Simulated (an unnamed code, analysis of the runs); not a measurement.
# Scatterers in a linear Na chain, part 2 of 2

Wanted: T(E), conductance and thermopower of the chain with each of a few defects.

unnamed code; DFT PBEsol, plane waves, PAW; relaxation of a chain's period (the session's first sound run).

So far, transmission at the energy nearest the Fermi level, one spin: step 5 (transmission between the leads, k-mesh 1×1×4, defect one Na …) 0.785. Also channels at the energy nearest the Fermi level, one spin: step 3 (the perfect wire) 1.

## (7) The open system, k-mesh 1×1×3, defect one atom moved sideways, not relaxed

This step: DFT PBEsol, plane waves, PAW; transmission of a junction in a chain (unnamed code).

System of this step: linear Na chain, one atom moved sideways, not relaxed. The cell holds 12 atoms: 12 Na. Cell: a = 7.500 Å, b = 7.500 Å, c = 40.439 Å, α = 90.0°, β = 90.0°, γ = 90.0°. Regions: held atoms, 8 atoms (8 Na); free atoms, 4 atoms (4 Na). Vacuum lies along a and b. The structure's axis is c.

The transmission is computed for this geometry in the same way.

The input, input.yaml:

```yaml
crystal:
  lattice:
    - [7.5, 0.0, 0.0]
    - [0.0, 7.5, 0.0]
    - [0.0, 0.0, 40.4392061477]
  atoms:
    - { symbol: Na, position: [0.5, 0.5, 0.0] }
    - { symbol: Na, position: [0.5, 0.5, 0.083333333] }
    - { symbol: Na, position: [0.5, 0.5, 0.166666667] }
    - { symbol: Na, position: [0.5, 0.5, 0.25] }
    - { symbol: Na, position: [0.5, 0.5, 0.333333333] }
    - { symbol: Na, position: [0.5, 0.5, 0.416666667] }
    - { symbol: Na, position: [0.66, 0.5, 0.5] }
    - { symbol: Na, position: [0.5, 0.5, 0.583333333] }
    - { symbol: Na, position: [0.5, 0.5, 0.666666667] }
    - { symbol: Na, position: [0.5, 0.5, 0.75] }
    - { symbol: Na, position: [0.5, 0.5, 0.833333333] }
    - { symbol: Na, position: [0.5, 0.5, 0.916666667] }
kpoints:
  mp_grid: { grid: [1, 1, 3] }
scf:
  occupations: { method: fermi_dirac, width: 0.05 }
hamiltonian:
  xc: pbesol
output:
  transmission:
    e_range: [-2, 2]
    de: 0.035
    kmesh: [1, 1]
    reduced_basis: true
    leads: [[11, 0]]
  dos: { projected: true, e_range: [-4, 3] }
  write_potential: true
  write_density: true
  volumetric_format: npy
```

Launch:

```console
$ dft run input.yaml --threads 4 --pin off --max-ram 8192MiB --backend cpu --events-out ev --progress --plain --runs-dir out
```

Wall time 11 s (4 threads of Intel Xeon Gold 6455B (Sapphire Rapids), shared host); peak memory 1.8 GiB.

This step gave:

```
energy at zero smearing                                      : -17704.0850 eV
transmission at the energy nearest the Fermi level, one spin : 0.9997
step of the lead's Hamiltonian                               : 2.1 meV
conductance of the junction                                  : 0.9997 G₀
```

The transmission, one spin by energy, zero at the Fermi level:

```tsv
energy (eV)	transmission, one spin
-2.00	0
-1.90	0
-1.79	0
-1.69	0
-1.58	0
-1.48	0
-1.37	0
-1.23	0
-1.12	0
-1.02	0
-0.92	0
-0.81	0.971
-0.70	0.993
-0.60	0.996
-0.49	0.998
-0.39	0.999
-0.28	1.000
-0.18	1
-0.07	1.000
-0.01	1.000
0.07	0.999
0.17	0.998
0.28	0.997
0.38	0.996
0.48	0.995
0.59	0.994
0.69	0.993
0.80	0.992
0.91	0.991
1.01	0.990
1.11	0.990
1.22	0.990
1.36	0.990
1.47	0.990
1.57	0.991
1.68	0.992
1.78	0.993
1.89	0.995
1.99	0.999
```

The open channels of the lead, one spin by energy, zero at the Fermi level:

```tsv
energy (eV)	open channels of the lead, one spin
-2.00	0
-1.90	0
-1.79	0
-1.69	0
-1.58	0
-1.48	0
-1.37	0
-1.23	0
-1.12	0
-1.02	0
-0.92	0
-0.81	1
-0.70	1
-0.60	1
-0.49	1
-0.39	1
-0.28	1
-0.18	1
-0.07	1
-0.01	1
0.07	1
0.17	1
0.28	1
0.38	1
0.48	1
0.59	1
0.69	1
0.80	1
0.91	1
1.01	1
1.11	1
1.22	1
1.36	1
1.47	1
1.57	1
1.68	1
1.78	1
1.89	1
1.99	1
```

Projected DOS an atom over height of the atomic layer and energy from the Fermi level. Layers: Na Na Na Na Na Na Na Na Na Na Na Na (hydrogen named only where alone); broadened by a Gaussian of 0.15 eV, since few k-points sample the long cell.

Values in states/eV, 22 rows by 12 columns, each cell a mean:
```
0.36 0.34 0.29 0.29 0.33 0.34 0.33 0.34 0.33 0.29 0.29 0.34
0.38 0.35 0.29 0.26 0.32 0.35 0.34 0.35 0.32 0.26 0.29 0.35
0.34 0.40 0.42 0.34 0.37 0.41 0.37 0.41 0.37 0.34 0.42 0.40
0.47 0.46 0.49 0.48 0.44 0.48 0.48 0.48 0.44 0.48 0.49 0.46
0.49 0.44 0.45 0.49 0.43 0.45 0.49 0.45 0.43 0.49 0.45 0.44
0.55 0.58 0.55 0.58 0.56 0.55 0.59 0.55 0.56 0.58 0.55 0.58
0.67 0.66 0.66 0.67 0.67 0.65 0.71 0.65 0.67 0.67 0.66 0.66
0.86 0.85 0.86 0.85 0.85 0.87 0.90 0.87 0.85 0.85 0.86 0.85
1.29 1.30 1.29 1.27 1.32 1.33 1.29 1.33 1.32 1.27 1.29 1.30
0.99 0.99 0.99 1.00 1.01 0.96 0.90 0.96 1.01 1.00 0.99 0.99
0.14 0.14 0.14 0.14 0.14 0.12 0.12 0.12 0.14 0.14 0.14 0.14
0.00 0.00 0.00 0.00 0.00 0.00 0.00 0.00 0.00 0.00 0.00 0.00
0.00 0.00 0.00 0.00 0.00 0.00 0.00 0.00 0.00 0.00 0.00 0.00
0.00 0.00 0.00 0.00 0.00 0.00 0.00 0.00 0.00 0.00 0.00 0.00
0.00 0.00 0.00 0.00 0.00 0.00 0.00 0.00 0.00 0.00 0.00 0.00
0.00 0.00 0.00 0.00 0.00 0.00 0.00 0.00 0.00 0.00 0.00 0.00
0.00 0.00 0.00 0.00 0.00 0.00 0.00 0.00 0.00 0.00 0.00 0.00
0.00 0.00 0.00 0.00 0.00 0.00 0.00 0.00 0.00 0.00 0.00 0.00
0.00 0.00 0.00 0.00 0.00 0.00 0.00 0.00 0.00 0.00 0.00 0.00
0.00 0.00 0.00 0.00 0.00 0.00 0.00 0.00 0.00 0.00 0.00 0.00
0.00 0.00 0.00 0.00 0.00 0.00 0.00 0.00 0.00 0.00 0.00 0.00
0.00 0.00 0.00 0.00 0.00 0.00 0.00 0.00 0.00 0.00 0.00 0.00
```
Columns: height of the atomic layer (Å) from 0 to 37.1; rows upwards: energy from the Fermi level (eV) from -3.98 to 1.47.

The conductance is 1.000 G₀, with 1 channel a spin open in the lead. The lead's Hamiltonian steps by 2.1 meV, which the program lets pass, though it counts in the error estimate.

## (8) Landauer integrals

This step: Landauer integrals over the computed T(E), interpolated linearly between its energies (analysis of the runs above).

Numbers from this step:

```yaml
conductance_at_300_k_interpolated_from_t_e: 0.9996 G₀
thermopower_at_300_k: 0.03138 μV/K
lorenz_number_over_l0: 0.9993
```

T(E) held rigid; rough near sharp steps of T(E). Table of conductance at 300 K by shift of the leads' level:

```tsv
shift of the leads' level (eV)	conductance at 300 K (G₀)
-0.95	0.00909
-0.85	0.294
-0.70	0.985
-0.60	0.996
-0.45	0.999
-0.35	1.000
-0.20	1.000
-0.10	1.000
0.05	0.999
0.15	0.999
0.30	0.997
0.40	0.996
0.55	0.994
0.65	0.993
0.80	0.992
0.90	0.991
1.05	0.990
1.15	0.990
1.30	0.990
1.40	0.990
1.55	0.991
1.65	0.992
```

T(E) held rigid; rough near sharp steps of T(E). The thermopower at 300 K by shift of the leads' level:

```tsv
shift of the leads' level (eV)	thermopower at 300 K (μV/K)
-0.95	-482
-0.85	-171
-0.70	-4.38
-0.60	-0.312
-0.45	-0.0864
-0.35	-0.0413
-0.20	-0.00429
-0.10	0.0118
0.05	0.0426
0.15	0.0650
0.30	0.0866
0.40	0.0897
0.55	0.0823
0.65	0.0733
0.80	0.0575
0.90	0.0457
1.05	0.0266
1.15	0.0134
1.30	-0.00676
1.40	-0.0211
1.55	-0.0480
1.65	-0.0741
```

The two levels move by half the bias each and T(E) is held rigid. Table of current from the zero-bias T(E) by bias:

```tsv
bias (V)	current from the zero-bias T(E) (μA)
0.000	0
0.100	7.75
0.200	15.5
0.300	23.2
0.400	31.0
0.500	38.7
0.600	46.5
0.700	54.2
0.800	61.9
0.900	69.6
1.000	77.4
1.100	85.1
1.200	92.8
1.300	100
1.400	108
1.500	116
1.600	123
1.700	129
1.800	133
1.900	137
2.000	141
```

The thermopower is 0.0314 μV/K. The Lorenz ratio is 1.00, where the Wiedemann-Franz law gives 1. Moving the level by up to 0.1 eV either way gives 0.012 to 0.054 μV/K.

## (9) Relaxation of the scattering region, defect one Na replaced by Sr

This step: DFT PBEsol, plane waves, PAW; relaxation of a junction in a chain, ends held (unnamed code).

System of this step: linear Na chain, one Na replaced by Sr. The cell holds 12 atoms: 11 Na and 1 Sr. Its edges and angles: a = 7.500 Å, b = 7.500 Å, c = 40.961 Å, α = 90.0°, β = 90.0°, γ = 90.0°. Regions: held atoms, 7 atoms (7 Na); free atoms, 5 atoms (4 Na and 1 Sr). Vacuum lies along a and b. The structure's axis is c.

The input, input.yaml:

```yaml
crystal:
  lattice:
    - [7.5, 0.0, 0.0]
    - [0.0, 7.5, 0.0]
    - [0.0, 0.0, 40.9612061477]
  atoms:
    - { symbol: Na, position: [0.5, 0.5, 0.0] }
    - { symbol: Na, position: [0.5, 0.5, 0.082271353] }
    - { symbol: Na, position: [0.5, 0.5, 0.164542706] }
    - { symbol: Na, position: [0.5, 0.5, 0.246814059] }
    - { symbol: Na, position: [0.5, 0.5, 0.329085412] }
    - { symbol: Na, position: [0.5, 0.5, 0.411356764] }
    - { symbol: Sr, position: [0.5, 0.5, 0.5] }
    - { symbol: Na, position: [0.5, 0.5, 0.588643236] }
    - { symbol: Na, position: [0.5, 0.5, 0.670914588] }
    - { symbol: Na, position: [0.5, 0.5, 0.753185941] }
    - { symbol: Na, position: [0.5, 0.5, 0.835457294] }
    - { symbol: Na, position: [0.5, 0.5, 0.917728647] }
kpoints:
  mp_grid: { grid: [1, 1, 2] }
scf:
  occupations: { method: fermi_dirac, width: 0.05 }
hamiltonian:
  xc: pbesol
relax:
  constraints: [{ sites: [0, 1, 2, 3, 9, 10, 11] }]
  f_tol: 0.03
  max_steps: 40
```

It took 7.1 s on 4 threads; peak memory 2 GiB; 25 s of CPU time.

Relaxation path:

```tsv
step	energy less that of the first step (eV)	largest force component (eV/Å)
1	0.0000	0.1685
2	-0.0095	0.1343
3	-0.0266	0.0177
4	-0.0266	0.0178
```

Forces are held to the 16 operations that the run works with; a distortion that breaks them can't arise in this run.

The atoms that moved most (Å):

```tsv
atom	dx	dy	dz	length
Na6	0.000	0.000	-0.147	0.147
Na8	0.000	0.000	0.147	0.147
Na5	0.000	0.000	-0.080	0.080
Na9	0.000	0.000	0.080	0.080
```

This step gave:

```
energy at zero smearing : -19719.7565 eV
```

The largest force component on a free atom ends at 0.018 eV/Å, under the limit of 0.03. Sr ends nearest to Na at 3.78 Å and Na at 3.78 Å.

## (10) Transmission between the leads, k-mesh 1×1×3, defect one Na replaced by Sr

This step: DFT PBEsol, plane waves, PAW; transmission of a junction in a chain (unnamed code).

The input, input.yaml:

```yaml
crystal:
  lattice:
    - [7.5, 0.0, 0.0]
    - [0.0, 7.5, 0.0]
    - [0.0, 0.0, 40.9612061477]
  atoms:
    - { symbol: Na, position: [0.5, 0.5, 0.0] }
    - { symbol: Na, position: [0.5, 0.5, 0.082271353] }
    - { symbol: Na, position: [0.5, 0.5, 0.164542706] }
    - { symbol: Na, position: [0.5, 0.5, 0.246814059] }
    - { symbol: Na, position: [0.5, 0.5, 0.3271443483] }
    - { symbol: Na, position: [0.5, 0.5, 0.4077731568] }
    - { symbol: Sr, position: [0.5, 0.5, 0.5] }
    - { symbol: Na, position: [0.5, 0.5, 0.5922268432] }
    - { symbol: Na, position: [0.5, 0.5, 0.6728556517] }
    - { symbol: Na, position: [0.5, 0.5, 0.753185941] }
    - { symbol: Na, position: [0.5, 0.5, 0.835457294] }
    - { symbol: Na, position: [0.5, 0.5, 0.917728647] }
kpoints:
  mp_grid: { grid: [1, 1, 3] }
scf:
  occupations: { method: fermi_dirac, width: 0.05 }
hamiltonian:
  xc: pbesol
output:
  transmission:
    e_range: [-2, 2]
    de: 0.035
    kmesh: [1, 1]
    reduced_basis: true
    leads: [[11, 0]]
  dos: { projected: true, e_range: [-4, 3] }
  write_potential: true
  write_density: true
  volumetric_format: npy
```

Wall time 20 s (4 threads); peak memory 2.1 GiB; 68 s of CPU time.

This step gave:

- energy at zero smearing: -19719.7431 eV
- transmission at the energy nearest the Fermi level, one spin: 0.9899
- step of the lead's Hamiltonian: 0.7 meV
- conductance of the junction: 0.9894 G₀

Transmission, one spin against energy, zero at the Fermi level:

```tsv
energy (eV)	transmission, one spin
-2.00	0
-1.90	0
-1.79	0
-1.69	0
-1.58	0
-1.48	0
-1.37	0
-1.23	0
-1.12	0
-1.02	0
-0.92	0
-0.81	0.792
-0.70	0.774
-0.60	0.817
-0.49	0.875
-0.39	0.927
-0.28	0.963
-0.18	0.981
-0.07	0.989
-0.01	0.990
0.07	0.989
0.17	0.984
0.28	0.971
0.38	0.945
0.48	0.890
0.59	0.766
0.69	0.497
0.80	0.116
0.91	0.0118
1.01	0.166
1.11	0.314
1.22	0.406
1.36	0.471
1.47	0.493
1.57	0.502
1.60	0.502
1.68	0.498
1.78	0.477
1.89	0.429
1.99	0.321
```

The open channels of the lead, one spin by energy, zero at the Fermi level:

energy (eV), open channels of the lead, one spin and a bar:
```
   -0.985       0.00 
   -0.810       1.00 ##############################
   -0.600       1.00 ##############################
   -0.390       1.00 ##############################
   -0.215       1.00 ##############################
   -0.005       1.00 ##############################
    0.205       1.00 ##############################
    0.415       1.00 ##############################
    0.590       1.00 ##############################
    0.800       1.00 ##############################
    1.010       1.00 ##############################
    1.185       1.00 ##############################
    1.395       1.00 ##############################
    1.605       1.00 ##############################
    1.815       1.00 ##############################
```

Projected DOS an atom over height of the atomic layer and energy from the Fermi level. Layers: Na Na Na Na Na Na Sr Na Na Na Na Na (hydrogen named only where alone); broadened by a Gaussian of 0.15 eV, since few k-points sample the long cell.

Ten even steps from '0' (0.00 states/eV) to '9' (2.76 states/eV), each cell a mean:
```
111000000011
011200000211
110120002101
111121112111
111112121111
111212121211
222223132222
223223032232
444453035444
333432023433
000000000000
000001810000
000002920000
000000100000
000000000000
000000000000
000000000000
000000000000
000000000000
000000000000
000000000000
000000000000
```
Columns: height of the atomic layer (Å) from 0 to 37.6 (not evenly spaced); rows upwards: energy from the Fermi level (eV) from -3.98 to 1.47.

The conductance is 0.989 G₀, with 1 channel a spin open in the lead. The lead's Hamiltonian steps by 0.7 meV, which the program lets pass, though it counts in the error estimate.

## (11) Conductance and thermopower from T(E)

This step: Landauer integrals over the computed T(E), interpolated linearly between its energies (analysis of the runs above).

Numbers from this step:

```yaml
conductance_at_300_k_interpolated_from_t_e: 0.9894 G₀
thermopower_at_300_k: -0.01667 μV/K
lorenz_number_over_l0: 0.9977
```

T(E) held rigid; rough near sharp steps of T(E). Table of conductance at 300 K by shift of the leads' level:

```tsv
shift of the leads' level (eV)	conductance at 300 K (G₀)
-0.95	0.00734
-0.85	0.237
-0.70	0.775
-0.60	0.819
-0.45	0.898
-0.35	0.941
-0.20	0.977
-0.10	0.987
0.05	0.989
0.15	0.985
0.30	0.965
0.40	0.934
0.55	0.813
0.65	0.617
0.80	0.148
0.90	0.0380
1.05	0.224
1.15	0.344
1.30	0.446
1.40	0.479
1.55	0.500
1.65	0.498
```

T(E) held rigid; rough near sharp steps of T(E). Table of thermopower at 300 K by shift of the leads' level:

shift of the leads' level (eV), thermopower at 300 K (μV/K) and a bar from the least value:
```
    -0.95       -481 
    -0.85       -170 ################
    -0.70         -6 ########################
    -0.60         -4 ########################
    -0.45         -4 ########################
    -0.35         -3 ########################
    -0.20         -1 ########################
    -0.10          0 ########################
     0.05          0 ########################
     0.15          1 ########################
     0.30          2 ########################
     0.40          3 ########################
     0.55         12 #########################
     0.65         31 ##########################
     0.80        121 ##############################
     0.90        -49 #####################
     1.05        -46 ######################
     1.15        -21 #######################
     1.30         -7 ########################
     1.40         -4 ########################
     1.55         -1 ########################
     1.65          1 ########################
```

The two levels move by half the bias each and T(E) is held rigid. The current from the zero-bias T(E) by bias:

```tsv
bias (V)	current from the zero-bias T(E) (μA)
0.000	0
0.100	7.66
0.200	15.3
0.300	23.0
0.400	30.6
0.500	38.1
0.600	45.6
0.700	53.0
0.800	60.3
0.900	67.4
1.000	74.2
1.100	80.8
1.200	87.0
1.300	92.8
1.400	97.9
1.500	102
1.600	106
1.700	108
1.800	108
1.900	109
2.000	109
```

The thermopower is -0.0167 μV/K. The Lorenz ratio is 1.00, where the Wiedemann-Franz law gives 1. Moving the level by up to 0.1 eV either way gives -0.42 to 0.32 μV/K.

## (12) The same system on other settings

This step: DFT PBEsol, plane waves, PAW; transmission of a junction in a chain; changed: output.transmission.temperature = 900.0, output.transmission.reduced_basis = false (unnamed code).

System of this step: linear Na chain, one Na replaced by Ga. The cell holds 12 atoms: 11 Na and 1 Ga. Its edges and angles: a = 7.500 Å, b = 7.500 Å, c = 39.647 Å, α = 90.0°, β = 90.0°, γ = 90.0°. Regions: held atoms, 7 atoms (7 Na); free atoms, 5 atoms (4 Na and 1 Ga). Vacuum lies along a and b. The structure's axis is c.

The atoms of the transmission run (one Na replaced by Ga) are kept and the input is varied, to see whether the result depends on it. The ELF is not written this time.

The input, input.yaml:

```yaml
crystal:
  lattice:
    - [7.5, 0.0, 0.0]
    - [0.0, 7.5, 0.0]
    - [0.0, 0.0, 39.6472061477]
  atoms:
    - { symbol: Na, position: [0.5, 0.5, 0.0] }
    - { symbol: Na, position: [0.5, 0.5, 0.084998016] }
    - { symbol: Na, position: [0.5, 0.5, 0.169996031] }
    - { symbol: Na, position: [0.5, 0.5, 0.254994047] }
    - { symbol: Na, position: [0.5, 0.5, 0.338398595] }
    - { symbol: Na, position: [0.5, 0.5, 0.4228819912] }
    - { symbol: Ga, position: [0.5, 0.5, 0.5] }
    - { symbol: Na, position: [0.5, 0.5, 0.5771180088] }
    - { symbol: Na, position: [0.5, 0.5, 0.661601405] }
    - { symbol: Na, position: [0.5, 0.5, 0.745005953] }
    - { symbol: Na, position: [0.5, 0.5, 0.830003969] }
    - { symbol: Na, position: [0.5, 0.5, 0.915001984] }
kpoints:
  mp_grid: { grid: [1, 1, 4] }
scf:
  occupations: { method: fermi_dirac, width: 0.05 }
hamiltonian:
  xc: pbesol
output:
  transmission:
    e_range: [-2, 2]
    de: 0.035
    kmesh: [1, 1]
    reduced_basis: false
    leads: [[11, 0]]
    temperature: 900.0
  dos: { projected: true, e_range: [-4, 3] }
  write_potential: true
  write_density: true
  volumetric_format: npy
```

Wall time 2.1 min (4 threads); peak memory 3.4 GiB; 7.9 min of CPU time.

Numbers from this step:

```yaml
energy_at_zero_smearing: -19969.7694 eV
transmission_at_the_energy_nearest_the_fermi_level_one_spin: 0.7849
step_of_the_lead_s_hamiltonian: 51.3 meV
conductance_of_the_junction: 0.7709 G₀
```

Transmission, one spin against energy, zero at the Fermi level:

```tsv
energy (eV)	transmission, one spin
-2.000	0
-1.790	0
-1.615	0
-1.405	0
-1.195	0
-0.985	0
-0.810	0.469
-0.600	0.733
-0.390	0.726
-0.215	0.765
-0.075	0.788
-0.005	0.785
0.205	0.737
0.415	0.690
0.590	0.670
0.800	0.652
1.010	0.629
1.185	0.610
1.395	0.594
1.605	0.574
1.815	0.527
```

The open channels of the lead, one spin by energy, zero at the Fermi level:

(Unchanged from step 7.)

It took 2.1 min against 17 s for the run it varies, and the conductance is 0.771 G₀ against 0.782 G₀.

Side by side:

```tsv
quantity	this run	the run it varies	difference
transmission at the energy nearest the Fermi level, one spin	0.78488	0.78487	1.9e-8
conductance of the junction (G₀)	0.77092	0.78247	-0.0115
```

## (13) Outcome

```
conductance of the perfect wire                   : 1.000 G₀
conductance, one Na replaced by Ga                : 0.782 G₀
thermopower, one Na replaced by Ga                : 0.990 μV/K
conductance, one atom moved sideways, not relaxed : 1.000 G₀
thermopower, one atom moved sideways, not relaxed : 0.0314 μV/K
conductance, one Na replaced by Sr                : 0.989 G₀
thermopower, one Na replaced by Sr                : -0.0167 μV/K
```

The lowest conductance comes with one Na replaced by Ga (0.782 G₀) and the highest with one atom moved sideways, not relaxed (1.000 G₀). With one Na replaced by Ga, 78 % of the conductance of that run's own lead (1.000 G₀) is left. With one atom moved sideways, not relaxed, 100 % of the conductance of that run's own lead (1.000 G₀) is left, so it scatters little at the Fermi level. With one Na replaced by Sr, 99 % of the conductance of that run's own lead (1.000 G₀) is left, so it scatters little at the Fermi level. Transport is coherent and elastic here: the atoms are frozen, so scattering by vibrations plays no part. In 2 runs the program finds the step of the lead's Hamiltonian too large, so longer leads may change the transmission. A cell with an odd number of electrons ran without spin; a level of the scatterer near the Fermi level could split if spin were allowed. The lead's cell of one atom keeps the chain straight and evenly spaced; a zigzag or dimerised form may lie lower.

[Logs are printed without paths, hosts, clocks, repeated set-up lines and the standing remarks that a program may print on its own settings, such as how far it seeks lower states.]

[Hosts, paths, dates, database ids (printed as entryN), source tags and the programs' standing remarks are cut or masked in the printed files.]
